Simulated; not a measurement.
Records of electronic-structure calculations.

```cif
data_ag15o
_symmetry_space_group_name_H-M 'P 1'
_symmetry_Int_Tables_number 1
_cell_length_a 12.2700
_cell_length_b 2.8921
_cell_length_c 23.2841
_cell_angle_alpha 90.000
_cell_angle_beta 90.000
_cell_angle_gamma 90.000
_cell_volume 826.25
loop_
_atom_site_label
_atom_site_type_symbol
_atom_site_fract_x
_atom_site_fract_y
_atom_site_fract_z
_atom_site_occupancy
Ag1 Ag 0.00000 0.00000 0.36506 1
Ag2 Ag 0.33333 0.00000 0.36506 1
Ag3 Ag 0.66667 0.00000 0.36506 1
Ag4 Ag 0.16667 0.50000 0.42716 1
Ag5 Ag 0.50000 0.50000 0.42716 1
Ag6 Ag 0.83333 0.50000 0.42716 1
Ag7 Ag 0.99508 0.00000 0.48805 1
Ag8 Ag 0.33826 0.00000 0.48805 1
Ag9 Ag 0.66667 0.00000 0.48846 1
Ag10 Ag 0.16667 0.50000 0.54057 1
Ag11 Ag 0.48896 0.50000 0.55809 1
Ag12 Ag 0.84438 0.50000 0.55809 1
Ag13 Ag 0.02219 0.00000 0.61359 1
Ag14 Ag 0.31114 0.00000 0.61359 1
Ag15 Ag 0.66667 0.00000 0.60532 1
O16 O 0.16667 0.50000 0.63427 1
_calc_subject 'Simulated STM of Ag(110)-(1x3)-O, hollow site'
_calc_method 'plane-wave DFT, PBEsol, built-in PAW; Tersoff-Hamann images (and 1 further level or step)'
_calc_program 'unnamed code'
_calc_settings_of_one_run 'cutoff 420 eV, 6×20×1 k-mesh, Fermi-Dirac occupations, smearing width 0.05 eV, surface Ag(110)-(1x3)-O, hollow site, biases (-0.1, -0.5, -1, 0.1, 0.5, 1) V, heights (3, 4.5) Å, PAW set soft 2'
_calc_cost '4 runs, 12 min in all on 4 threads of Arm Neoverse V1, shared host (the runs of this entry)'
_calc_notes 'This run has no spin polarisation although its electron count is odd. The program’s warnings: xc potential rough in thin density. Windows of 0.1 eV or less hold few states of the mesh, so their images are sensitive to sampling. The in-plane cell was held at the value typed in, not relaxed. Spin-orbit coupling is left out, which matters for the bands of elements this heavy.'
_calc_work_function '5.06 eV'
_calc_filled_states_sample_bias_minus_0p1_v_setpoint_the_mean_density_at_3_a 'corrugation 0.30 Å, highest over Ag'
_calc_filled_states_sample_bias_minus_0p1_v_setpoint_the_mean_density_at_4p5_a 'corrugation 0.13 Å, highest over Ag'
_calc_filled_states_sample_bias_minus_0p5_v_setpoint_the_mean_density_at_3_a 'corrugation 0.28 Å, highest over O'
_calc_filled_states_sample_bias_minus_0p5_v_setpoint_the_mean_density_at_4p5_a 'corrugation 0.21 Å, highest over O'
_calc_filled_states_sample_bias_minus_1_v_setpoint_the_mean_density_at_3_a 'corrugation 0.45 Å, highest over O'
_calc_filled_states_sample_bias_minus_1_v_setpoint_the_mean_density_at_4p5_a 'corrugation 0.27 Å, highest over O'
_calc_empty_states_sample_bias_plus_0p1_v_setpoint_the_mean_density_at_3_a 'corrugation 0.34 Å, highest over Ag'
_calc_empty_states_sample_bias_plus_0p1_v_setpoint_the_mean_density_at_4p5_a 'corrugation 0.25 Å, highest over Ag'
_calc_empty_states_sample_bias_plus_0p5_v_setpoint_the_mean_density_at_3_a 'corrugation 0.31 Å, highest over Ag'
_calc_empty_states_sample_bias_plus_0p5_v_setpoint_the_mean_density_at_4p5_a 'corrugation 0.15 Å, highest over Ag'
_calc_empty_states_sample_bias_plus_1_v_setpoint_the_mean_density_at_3_a 'corrugation 0.24 Å, highest over Ag'
_calc_empty_states_sample_bias_plus_1_v_setpoint_the_mean_density_at_4p5_a 'corrugation 0.21 Å, highest over Ag'
```

[Logs are printed without paths, hosts, clocks, repeated set-up lines and the standing remarks that a program may print on its own settings, such as how far it seeks lower states.]

[Hosts, paths, dates, database ids (printed as entryN), source tags and the programs' standing remarks are cut or masked in the printed files.]
